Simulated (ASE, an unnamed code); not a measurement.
# Σ5 (001) twist boundary in a YSe-LaSe solid solution (80 atoms): cheaper and dearer calculations compared

Aim: see how far forces, energy and pressure of Σ5 (001) twist boundary in a YSe-LaSe solid solution (80 atoms) move when the settings change, and what each change costs. A setting counts as converged where the r.m.s. difference of forces stays under 1 % of the r.m.s. force.

Calculated with the unnamed code; Kohn-Sham DFT, PBE, PAW (set soft_2, large core), plane waves.

## Step 1: The structure

The cell holds 80 atoms: 18 La, 40 Se and 22 Y. Its edges and angles: a = 9.271 Å, b = 9.271 Å, c = 24.155 Å, α = 90.0°, β = 90.0°, γ = 90.0°. It derives from YSe and LaSe. Rock-salt YSe lattice (a = 5.8638 Å, the value set for the mixture); two grains turned against each other by 36.87 deg about [001]; 1 x 1 coincidence cells, 2 lattice periods a grain, two boundaries a cell, upper grain shifted by [0, 0] of the boundary cell and opened by 0.35 Å, no atom removed; 18 of 40 Y sites given to La at random (lattice constant by Vegard's rule between YSe and LaSe); not relaxed, displaced by a Gaussian of 0.02 Å. Regions: lower grain, 40 atoms (8 La, 20 Se and 12 Y); upper grain, 40 atoms (10 La, 20 Se and 10 Y).

Structure file:

```xyz
80
Lattice="9.2715 0.0000 0.0000 0.0000 9.2715 0.0000 0.0000 0.0000 24.1552" Properties=species:S:1:pos:R:3 pbc="T T T"
La    0.0188    9.2518   24.1426
Se    2.7842    8.3482    0.0210
Y     3.6872    1.9072   24.1310
Se    6.4720    0.9237    0.0208
Y     7.4203    3.7033   24.1542
Se    0.9203    2.7800   24.1245
Y     6.5006    0.9287    2.9001
Se    0.0120    9.2470    2.9622
La    1.8713    5.5740   24.1455
Se    4.6458    4.6109    0.0326
Y     5.5602    7.4579   24.1207
Se    8.3362    6.4782   24.1511
La    0.9287    2.7935    2.9066
Se    3.7062    1.8199    2.9334
Y     4.6418    4.6217    2.9385
Se    7.4093    3.6991    2.9167
La    8.3282    6.5013    2.9136
Se    1.8486    5.5447    2.9334
Y     9.2700    9.2714    5.8178
Se    2.7413    8.3253    5.8960
Y     3.7257    1.8222    5.9040
Se    6.4930    0.9296    5.8378
La    7.4253    3.6881    5.8328
Se    0.8734    2.7674    5.8668
La    6.4912    0.9653    8.8191
Se    9.2605    9.2578    8.8331
Y     2.7704    8.3520    2.9612
Se    5.5834    7.4209    2.9271
La    1.8445    5.5804    5.8470
Se    4.6451    4.6564    5.8545
Y     5.5583    7.4028    5.8784
Se    8.3364    6.5023    5.8864
Y     0.9670    2.7990    8.7794
Se    3.7346    1.8522    8.7997
La    4.6192    4.6246    8.8012
Se    7.4383    3.7266    8.8053
Y     8.3431    6.4732    8.7522
Se    1.8473    5.5455    8.7669
Y     2.7585    8.3179    8.7932
Se    5.5697    7.4106    8.8046
La    5.5677    1.8934   12.0551
Se    8.3471    2.8027   12.0576
La    7.4066    5.5771   12.0747
Se    0.9371    6.5185   12.1008
La    8.3566    2.8101   15.0093
Se    1.8676    3.6932   15.0127
La    9.2413    9.2660   12.0501
Se    2.8028    0.9730   12.0621
Y     1.8543    3.6980   12.0926
Se    4.6122    4.6681   12.1155
Y     3.7209    7.4278   12.0836
Se    6.4921    8.3069   12.0609
Y     2.8075    0.9142   14.9842
Se    5.5541    1.8970   14.9934
Y     4.6374    4.6342   15.0112
Se    7.4458    5.5731   14.9767
Y     6.5020    8.3129   15.0108
Se    9.2619    9.2657   15.0212
La    5.5690    1.8609   17.9500
Se    8.3215    2.7532   17.9857
La    7.4085    5.5601   17.9659
Se    0.9040    6.4865   17.9350
La    8.3492    2.7840   20.9071
Se    1.8558    3.7270   20.8643
Y     0.9394    6.4998   15.0093
Se    3.7171    7.4184   15.0074
Y     9.2574    0.0001   17.9591
Se    2.7883    0.9177   17.8963
Y     1.8676    3.7169   17.9391
Se    4.6442    4.6533   17.9164
Y     3.7202    7.4082   17.9314
Se    6.4776    8.3499   17.9072
La    2.7797    0.9194   20.8684
Se    5.5362    1.8382   20.8781
La    4.6480    4.6543   20.8539
Se    7.4257    5.5524   20.8556
La    6.4894    8.3389   20.8974
Se    0.0010    9.2647   20.9148
Y     0.9317    6.4843   20.8819
Se    3.6655    7.4166   20.8587
```

Limits known from the start: The host structure and its lattice constant were typed by rule, without a check against the phase diagram. Spin–orbit coupling is left out, which matters for the levels of the heavy elements.

## Step 2: Plane-wave single point

This run is the reference for what follows, at a cutoff of 420 eV.

Input file input.yaml:

```yaml
crystal:
  lattice:
    - [9.27148, 0.0, 0.0]
    - [0.0, 9.27148, 0.0]
    - [0.0, 0.0, 24.1552]
  atoms:
    - { symbol: La, position: [0.00203, 0.99788, 0.99948] }
    - { symbol: Se, position: [0.3003, 0.90042, 0.00087] }
    - { symbol: "Y", position: [0.39769, 0.20571, 0.999] }
    - { symbol: Se, position: [0.69805, 0.09963, 0.00086] }
    [... 70 atom lines left out ...]
    - { symbol: La, position: [0.50132, 0.502, 0.86333] }
    - { symbol: Se, position: [0.80092, 0.59887, 0.8634] }
    - { symbol: La, position: [0.69993, 0.89941, 0.86513] }
    - { symbol: Se, position: [0.00011, 0.99927, 0.86585] }
    - { symbol: "Y", position: [0.10049, 0.69938, 0.86449] }
    - { symbol: Se, position: [0.39535, 0.79994, 0.86353] }
kpoints:
  mp_grid: { grid: [2, 2, 1] }
hamiltonian:
  xc: pbe
  pseudopotentials: { kind: paw, core: large }
scf:
  occupations: { method: gaussian, width: 0.05 }
output:
  forces: true
  stress: true
  populations: true
  dos:
    method: { smearing: { sigma: 0.15 } }
    de: 0.1
    projected:
      site_lists:
        La: [La]
        Se: [Se]
        "Y": ["Y"]
        lower_grain: [0, 1, 2, 3, 4, 5, 6, 7, 8, 9, 10, 11, 12, 13, 14, 15, 16, 17, 18, 19, 20, 21, 22, 23, 24, 25, 26, 27, 28, 29, 30, 31, 32, 33, 34, 35, 36, 37, 38, 39]
        upper_grain: [40, 41, 42, 43, 44, 45, 46, 47, 48, 49, 50, 51, 52, 53, 54, 55, 56, 57, 58, 59, 60, 61, 62, 63, 64, 65, 66, 67, 68, 69, 70, 71, 72, 73, 74, 75, 76, 77, 78, 79]
  eigenvalues: true
  bader: true
  write_density: true
  write_potential: true
  volumetric_format: npy
  elf: true
```

Command:

```console
dft run input.yaml --threads 4 --pin off --max-ram 8192MiB --backend cpu --events-out ev --progress --plain --runs-dir out
```

Numbers of over 12 decimals in the logs are rounded to 6 here.

The program printed:

```text
La: projections on atomic orbitals take those of the free atom [Kr 4d10] 4f0 5s2 5p6 5d1 6s2, of charge +0.00 (hamiltonian.pseudopotentials.projection_atoms); the dataset's partial waves leave at most 1.9e-5 of an orbital's norm unspanned inside its sphere
Engine: dft, x86_64-unknown-linux-gnu
Pseudopotentials: kind: paw
Pseudopotential: La, paw, valence charge 11, recommended cutoff 420 eV (normal), La.paw
Pseudopotential: Se, paw, valence charge 6, recommended cutoff 420 eV (normal), Se.paw#standard-large-core
Pseudopotential: Y, paw, valence charge 11, recommended cutoff 420 eV (normal), Y.paw
[... 5 lines on functional and potentials left out ...]
Crystal: 80 atoms, lattice volume = 2076.389 Å³
Basis set: ecut = 420 eV, 40573 PW (Γ), exchange–correlation on 128×128×324 points (8 copies of the dense FFT grid, shifted against one another)
Bands: 420, of which v1, the nominal top of the filled ones, is band 340 counted from 1 (339 counted from 0)
Symmetry: 1 space group operations
Space group: P1 (ITA 1), of the structure as read, at distance tolerance 1.3e-4 Å
k-points: 4
[... 7 lines on functional and potentials left out ...]
Initial density: superposition of atomic densities (chi_scale 0.1, normalization cell, long waves kept (reshape's long-wave potential 0.26 eV rms))
Initial wavefunctions: pseudopotential atomic-orbital guess
Functional: x = pbe(κ = 0.804, μ = 0.219515), c = pbe(β = 0.066725)
SCF iter   1: F=—  HF=-300464.950675 eV  |F-HF|=—  |Δ(HF+E_count)|=         —  Δρ=7.54e-2  dr2=8.57e2  ethr=3.10e-3  ⟨swp⟩=8.0  Hψ=7591  notcnv=0
preconditioner: auto → Kerker (q_TF=auto, 2.265 Å⁻¹)  [metal: Δε(μ)=0.003 eV  Ē_g=5.752 eV  σ=0.050 eV  W_gap=0.04  n_scr=404 (ndim 8)  ℏωp=15.5 eV  f_vac=0.000  D(μ)=118.69/eV (n_scr^D=1188)]
SCF iter   2: F=—  HF=-300448.600248 eV  |F-HF|=—  |Δ(HF+E_count)|=    1.64e1  Δρ=4.04e-2  dr2=3.02e2  ethr=3.10e-3  ⟨swp⟩=7.8  Hψ=3199  notcnv=0  defer=148
SCF iter   3: F=—  HF=-300442.097499 eV  |F-HF|=—  |Δ(HF+E_count)|=    6.50e0  Δρ=3.42e-2  dr2=5.91e1  ethr=3.10e-3  ⟨swp⟩=9.5  Hψ=3919  notcnv=0  defer=219
SCF iter   4: F=—  HF=-300440.696826 eV  |F-HF|=—  |Δ(HF+E_count)|=    1.40e0  Δρ=1.17e-2  dr2=4.64e0  ethr=3.10e-3  ⟨swp⟩=6.2  Hψ=3444  notcnv=0  defer=237
SCF iter   5: F=—  HF=-300440.111036 eV  |F-HF|=—  |Δ(HF+E_count)|=   5.86e-1  Δρ=6.33e-3  dr2=1.64e0  ethr=6.82e-4  ⟨swp⟩=8.5  Hψ=2493  notcnv=0  defer=250
SCF iter   6: F=—  HF=-300439.991442 eV  |F-HF|=—  |Δ(HF+E_count)|=   1.20e-1  Δρ=3.55e-3  dr2=6.26e-1  ethr=2.42e-4  ⟨swp⟩=8.2  Hψ=3321  notcnv=0  defer=251
SCF iter   7: F=—  HF=-300439.925062 eV  |F-HF|=—  |Δ(HF+E_count)|=   6.64e-2  Δρ=1.80e-3  dr2=1.08e-1  ethr=9.20e-5  ⟨swp⟩=8.8  Hψ=3462  notcnv=0  defer=249
SCF iter   8: F=—  HF=-300439.901679 eV  |F-HF|=—  |Δ(HF+E_count)|=   2.34e-2  Δρ=6.62e-4  dr2=1.73e-2  ethr=1.60e-5  ⟨swp⟩=6.8  Hψ=3021  notcnv=0  defer=245
SCF iter   9: F=—  HF=-300439.898846 eV  |F-HF|=—  |Δ(HF+E_count)|=   2.83e-3  Δρ=3.83e-4  dr2=5.50e-3  ethr=2.54e-6  ⟨swp⟩=5.0  Hψ=3228  notcnv=0  defer=243
SCF iter  10: F=—  HF=-300439.897626 eV  |F-HF|=—  |Δ(HF+E_count)|=   1.22e-3  Δρ=1.65e-4  dr2=1.16e-3  ethr=8.09e-7  ⟨swp⟩=2.8  Hψ=2792  notcnv=0  defer=242
SCF iter  11: F=—  HF=-300439.897379 eV  |F-HF|=—  |Δ(HF+E_count)|=   2.47e-4  Δρ=4.75e-5  dr2=1.44e-4  ethr=1.71e-7  ⟨swp⟩=3.0  Hψ=2845  notcnv=0  defer=241
SCF iter  12: F=—  HF=-300439.897344 eV  |F-HF|=—  |Δ(HF+E_count)|=   3.52e-5  Δρ=6.75e-6  dr2=1.22e-5  ethr=2.12e-8  ⟨swp⟩=3.2  Hψ=2777  notcnv=0  defer=241
SCF iter  13: F=—  HF=-300439.899885 eV  |F-HF|=—  |Δ(HF+E_count)|=   2.54e-3  Δρ=2.93e-6  dr2=4.64e-7  ethr=1.79e-9  ⟨swp⟩=4.0  Hψ=2961  notcnv=0  defer=241
SCF iter  14: F=-300439.899885 eV  HF=-300439.899885 eV  |F-HF|=3.57e-8  |Δ(HF+E_count)|=   9.72e-9  Δρ=7.56e-7  dr2=4.95e-8  ethr=1.47e-11  ⟨swp⟩=46.5  Hψ=25370  notcnv=0
SCF 1 converged in 14 iterations: F = -300439.899885 eV  dr2 = 4.95e-8
  Residual-converged pass: ⟨swp⟩=1.8  Hψ=1717  notcnv=0  max |occ|·‖R‖ = 7.1e-9 eV (tolerance 1.0e-8 eV)  dr2=4.95e-8  dr2_onsite=1.34e-9  max |Δocc| = 1.6e-10
  greatest PAW one-centre occupation: 0.993 electrons in one spin orbital (limit 2), on the Y atom at site 50 (counted from 0), in its partial waves of l = 0
SCF converged after 14 iterations
Free energy (F): -300439.899885 eV
Harris-Foulkes:  -300439.899885 eV  (|F-HF|=3.57e-8)
Internal energy: -300439.853206 eV  (E = F + TS)
E sigma→0 (E₀):  -300439.876546 eV
Entropy (-TS):   -0.046679 eV (-0.583 meV/atom)
Fermi energy:    11.046201 eV
--- Per-component energies (eV) ---
  E_band       = -2723.104278
  E_kinetic    = 14335.932117
  E_local      = -23196.846459  (includes V_loc(G=0)·N_el)
  E_nonlocal   = 4959.133426
  E_hartree    = 7130.919266
  E_xc         = -14031.567716
  E_vxc        = -10424.261906  (∫ρ·V_xc dr)
  E_paw        = -247836.782526  (= ΣΔE_a)
  E_vpaw       = -2658.905049  (= ΣTr[D̂ρ^β])
  E_aug_tail   = 0.000100  (compensation charges beyond the density's cutoff)
  E_ewald      = -41800.641414
  E_smearing   = -0.046679  (= −TS)
  E_closure    = 0.000000  (closes the sum)
  Σ components = -300439.899885   (vs F -300439.899885, Δ=0.00e0)
--- Forces (eV/Å), atoms counted from 1 ---
  atom   1  La    -0.16871090     0.06282919    -0.34864450
  atom   2  Se     0.85986202     0.69919279    -0.03551830
  atom   3  Y      0.42154404    -0.38294270     0.91240196
  atom   4  Se    -0.40420918     0.12330874    -0.23645401
  atom   5  Y     -0.05940740     0.33844862     0.94220255
  atom   6  Se    -0.19603997    -0.04591417    -0.70021545
  atom   7  Y      0.03675176     0.01831923     0.15062386
  atom   8  Se    -0.05154871     0.28325259     0.09210219
  atom   9  La    -0.03153288    -0.50745134     0.19175569
  atom  10  Se     0.63345631     0.10094856    -0.53751575
  atom  11  Y     -0.32286719    -0.21474345     1.04911853
  atom  12  Se    -0.69122818    -0.23743279    -0.75484871
  atom  13  La    -0.04492551    -0.27627431     0.08434065
  atom  14  Se     0.61345373    -0.01985453    -0.16159979
[...]
atom  79  Y     -0.44420042     0.04120235    -0.96064082
  atom  80  Se    -0.30094124    -0.27444894     0.03273134
  max |Σ_I F_I| component: 1.49e-5 eV/Å
--- Stress (GPa, compression-positive) ---
        1.985348      -0.002938      -0.058675
       -0.002938       1.903921       0.029336
       -0.058675       0.029336       1.533725
  P = ⅓ Tr σ = 1.8077 GPa (18.077 kbar)
--- Band table (eV) ---
  k-point 0: bands = ["-32.6694", "-32.6406", "-32.6244", "-32.6180", [... 404 levels ...], "12.5866", "12.5981", "12.6000", "12.6144", "12.6300", "12.6328", "12.6438", "12.6528", "12.6564", "12.6601", "12.6674", "12.6724"]
[...]
--- Löwdin populations: 80 sites ---
  site symbol       q [e]
     0     La     10.8316
     1     Se      6.2622
     2      Y     10.5172
[...]
79     Se      6.2115
  spilling = 0.003925 (of n_electrons = 680.000000)
--- Bader charges: 80 sites ---
  site symbol  charge [e]  shift [e]
     0     La      1.4616     0.0000
     1     Se     -1.4600     0.0000
     2      Y      1.5181     0.0000
[...]
79     Se     -1.4479     0.0000
  estimated error of the sums over rays = 5.5e-4 e
```

Elapsed: 7.2 min, on 4 threads of AMD EPYC 7R43, shared host; peak memory 6.1 GiB; 28 min of CPU time.

The program notes that potentials were chosen by core size and it cut back its work space to fit the memory limit.

Numbers from this run:

```yaml
free_energy: -300439.8999 eV
free_energy_per_atom: -3755.4987 eV/atom
scf_cycles: 14
pressure: 1.808 GPa
r_m_s_force_component: 0.4067 eV/Å
longest_force: 1.459 eV/Å
fermi_energy: 11.05 eV
levels_partly_filled_by_over_2_per_cent: 10
spilling_of_the_projection: 0.003925
```

The r.m.s. force component of 0.41 eV/Å and the pressure of 1.8 GPa set the scale for the differences below.

## Step 3: Functional revPBE

This functional strengthens the gradient correction of exchange, which tends to weaken binding against PBE.

This step: Kohn-Sham DFT, revPBE, PAW (set soft_2, large core), plane waves (unnamed code).

Edit input.yaml of step 2 so:

```diff
@@ -10,3 +10,3 @@
 hamiltonian:
-  xc: pbe
+  xc: revpbe
   pseudopotentials: { kind: paw, core: large }
@@ -19,3 +19,3 @@
   dos:
-    method: { smearing: { sigma: 0.15 } }
+    method: { smearing: { sigma: 0.08 } }
     de: 0.1
@@ -29,6 +29 @@
   eigenvalues: true
-  bader: true
-  write_density: true
-  write_potential: true
-  volumetric_format: npy
-  elf: true
```

The program printed:

```text
[...]
Crystal: 80 atoms, lattice volume = 2076.389 Å³
Basis set: ecut = 420 eV, 40573 PW (Γ), exchange–correlation on 128×128×324 points (8 copies of the dense FFT grid, shifted against one another)
Bands: 420, of which v1, the nominal top of the filled ones, is band 340 counted from 1 (339 counted from 0)
Symmetry: 1 space group operations
[...]
k-points: 4
[...]
SCF iter   1: F=—  HF=-300863.897705 eV  |F-HF|=—  |Δ(HF+E_count)|=         —  Δρ=7.59e-2  dr2=8.62e2  ethr=3.10e-3  ⟨swp⟩=8.0  Hψ=7591  notcnv=0
[...]
SCF iter  13: F=—  HF=-300838.999066 eV  |F-HF|=—  |Δ(HF+E_count)|=   2.53e-3  Δρ=3.44e-6  dr2=5.36e-7  ethr=3.26e-9  ⟨swp⟩=4.0  Hψ=3432  notcnv=0  defer=240
SCF iter  14: F=-300838.999066 eV  HF=-300838.999066 eV  |F-HF|=5.28e-8  |Δ(HF+E_count)|=   2.51e-8  Δρ=9.42e-7  dr2=8.04e-8  ethr=1.47e-11  ⟨swp⟩=34.5  Hψ=17490  notcnv=0
SCF 1 converged in 14 iterations: F = -300838.999066 eV  dr2 = 8.04e-8
[...]
SCF converged after 14 iterations
Free energy (F): -300838.999066 eV
[...]
Internal energy: -300838.952494 eV  (E = F + TS)
E sigma→0 (E₀):  -300838.975780 eV
Entropy (-TS):   -0.046572 eV (-0.582 meV/atom)
Fermi energy:    11.137592 eV
[...]
Σ components = -300838.999066   (vs F -300838.999066, Δ=0.00e0)
--- Forces (eV/Å), atoms counted from 1 ---
  atom   1  La    -0.16830820     0.06171120    -0.35201385
  atom   2  Se     0.86168606     0.70349482    -0.05158752
  atom   3  Y      0.42299966    -0.38702188     0.89559781
  atom   4  Se    -0.40054325     0.12447664    -0.25778264
[...]
atom  80  Se    -0.29788881    -0.27975655     0.05612521
  max |Σ_I F_I| component: 2.31e-5 eV/Å
--- Stress (GPa, compression-positive) ---
        3.368980      -0.002432      -0.058542
       -0.002432       3.283488       0.031436
       -0.058542       0.031436       2.813674
  P = ⅓ Tr σ = 3.1554 GPa (31.554 kbar)
--- Band table (eV) ---
[...]
--- Löwdin populations: 80 sites ---
  site symbol       q [e]
     0     La     10.8275
     1     Se      6.2677
     2      Y     10.5095
[...]
79     Se      6.2164
  spilling = 0.003925 (of n_electrons = 680.000000)
```

Wall time 4 min (4 threads); peak memory 6 GiB.

Forces differ from the reference by 7.8 meV/Å r.m.s., 1.9 % of their size; the pressure by +1.3 GPa.

## Step 4: Support functions low

The cell is solved in localised support functions. The level low gives here a grid of 48×48×108 points and a radius of 4.42 Å.

This step: Kohn-Sham DFT, PBE, PAW (set soft_2, large core), localised support functions (low) (unnamed code).

input.yaml, the sections that differ from step 3:

```yaml
hamiltonian:
  xc: pbe
  pseudopotentials: { kind: paw, core: large }
scf:
  occupations: { method: gaussian, width: 0.05 }
  eigensolver: { kind: { support_functions: { accuracy: low } } }
  mixing: { beta: 0.2 }
  max_iter: 150
output:
  forces: true
  stress: true
# crystal, kpoints: as in step 3
```

The program printed:

```text
Warning: scf.eigensolver.kind.support_functions: disabling space-group detection — the functions' gradient is summed over unrotated k-points, so no spatial operation reduces the k-mesh or symmetrises the density; time reversal is kept, so that k and −k are solved as one point where they differ and the mesh holds both, and exact exchange and, on two spinor components, a DFT+U term hold to it where the run has them: [...]
settings of this run that can trade accuracy for cost: scf.eigensolver.kind.support_functions; scf.eigensolver.kind.support_functions.accuracy: low [...]
[...]
Crystal: 80 atoms, lattice volume = 2076.389 Å³
Basis set: ecut = 420 eV, 40573 PW (Γ), exchange–correlation on 128×128×324 points (8 copies of the dense FFT grid, shifted against one another)
Bands: 408, of which v1, the nominal top of the filled ones, is band 340 counted from 1 (339 counted from 0)
Symmetry: 1 space group operations
k-points: 4
[...]
Eigensolver: Support functions (low, 48×48×108 points, laid for a spacing of at most 0.228497 Å, radius 4.424071 Å, 2 species' potentials softened for the grid, 3 wholly corrected for its errors in the mean over positions, 3 with the egg-box correction, energy correction by stochastic trace)
[...]
SCF iter   1: F=—  HF=-300438.141312 eV  |F-HF|=—  |Δ(HF+E_count)|=         —  Δρ=1.06e-1  dr2=1.19e3  ethr=1.00e-1
[...]
SCF iter  16: F=—  HF=-300439.898865 eV  |F-HF|=—  |Δ(HF+E_count)|=   1.60e-3  Δρ=2.69e-5  dr2=2.12e-5  ethr=6.97e-9  κ⁻¹=7.6e-5(r=7)
SCF iter  17: F=-300439.900242 eV  HF=-300439.900244 eV  |F-HF|=1.89e-6  |Δ(HF+E_count)|=   1.38e-3  Δρ=1.04e-5  dr2=4.77e-6  ethr=3.12e-9
SCF 1 converged in 17 iterations: F = -300439.932952 eV  dr2 = 4.77e-6
[...]
SCF converged after 17 iterations
Stability not checked: this state was not tested for a lower state beside it, because the mixer in use, unlike msr1, does not test its closes by its own steps (another_mixer; see scf.mixing.algorithm and scf.lower_state_search)
Free energy (F): -300439.932952 eV
[...]
Internal energy: -300439.886503 eV  (E = F + TS)
E sigma→0 (E₀):  -300439.909727 eV
Entropy (-TS):   -0.046448 eV (-0.581 meV/atom)
Fermi energy:    11.046650 eV
[...]
Σ components = -300439.932952   (vs F -300439.932952, Δ=0.00e0)
--- Forces (eV/Å), atoms counted from 1 ---
  atom   1  La    -0.16866865     0.06322468    -0.34880885
  atom   2  Se     0.85984389     0.69913030    -0.03577604
  atom   3  Y      0.42091213    -0.38316033     0.91200102
  atom   4  Se    -0.40438326     0.12325358    -0.23660333
[...]
atom  80  Se    -0.30092271    -0.27429256     0.03299672
  max |Σ_I F_I| component: 5.07e-3 eV/Å
--- Stress (GPa, compression-positive) ---
        1.991912      -0.002956      -0.058732
       -0.002956       1.910090       0.029357
       -0.058732       0.029357       1.535659
  P = ⅓ Tr σ = 1.8126 GPa (18.126 kbar)
--- Band table (eV) ---
[...]
guard bands above this table: 59 of the run's 408 bands (output.publish_guard_bands: true publishes all)
[...]
```

Wall time 3.8 min (4 threads); peak memory 4.2 GiB.

The program notes that the band table was not solved further than the SCF left it and it switched symmetry off.

Keys that differ from the reference: support_functions.accuracy = "low", scf.max_iter = 150 and scf.mixing.beta = 0.2.

Forces differ from the reference by 0.48 meV/Å r.m.s., 0.12 % of their size, well within a tolerance of 1 %; the energy by -0.41 meV/atom.

(Part 1 of 3 ends here.)

[Logs are printed without paths, hosts, clocks, repeated set-up lines and the standing remarks that a program may print on its own settings, such as how far it seeks lower states.]

[Hosts, paths, dates, database ids (printed as entryN), source tags and the programs' standing remarks are cut or masked in the printed files.]
